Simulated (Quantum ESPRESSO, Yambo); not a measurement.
Two runs on HgIBr (1T monolayer (Janus)).

The cell holds 3 atoms: 1 Hg, 1 Br and 1 I. Its edges and angles: a = 4.264 Å, b = 4.264 Å, c = 15.000 Å, α = 90.0°, β = 90.0°, γ = 120.0°. Vacuum lies along c.

```xyz
3
Lattice="4.2644 0.0000 0.0000 -2.1322 3.6931 0.0000 0.0000 0.0000 15.0000" Properties=species:S:1:pos:R:3
Hg    0.0000    0.0000    7.5737
Br    0.0000    2.4621    9.1169
I     2.1322    1.2310    5.8094
```

The structure was relaxed with PBE. The runs that relaxed it are not among those shown. Spin-orbit coupling is left out unless a run names it.

The first (Yambo, G0W0 on PBE, norm-conserving files, 6×6×1 mesh, 98 bands, screening to 74.8 eV, Godby-Needs plasmon pole) moved the gap on the mesh from 1.64 eV to 3.09 eV.

What gap does the second give (Yambo, evGW0 on PBE, norm-conserving files, 6×6×1 mesh, 98 bands, screening to 74.8 eV, Godby-Needs plasmon pole, carried to self-consistency)?

3.29 eV, that is +0.20 eV from the first. Updating the levels in G widens the gap a little.

The many-body steps are scalar-relativistic: spin-orbit coupling is not in them.

Wall times in the study that this comes from, which may hold more runs than are used here (PBE, HgIBr, 3 atoms, cutoff 76 Ry), all on 4 MPI ranks of Arm Neoverse V1, shared host:

| program | run | k-mesh | bands | wall time |
| --- | --- | --- | --- | --- |
| Quantum ESPRESSO's pw.x | SCF | 9×9×1 | – | 51 s |
| Quantum ESPRESSO's pw.x | states at fixed density | 6×6×1 | 98 | 47 s |

Each time is that of one step. Some steps read the files of earlier runs, which need not all be listed here.

[Paths, hosts, dates, memory and timing lines, banners, echoed tables and standing remarks are left out of the program output.]

[Logs are printed without paths, hosts, clocks, repeated set-up lines and the standing remarks that a program may print on its own settings, such as how far it seeks lower states.]

[Runs of the session that timed out or met a known fault of the program may be left out.]

[Hosts, paths, dates, database ids (printed as entryN), source tags and the programs' standing remarks are cut or masked in the printed files.]

[This study's Quantum ESPRESSO runs used version 7.5.]
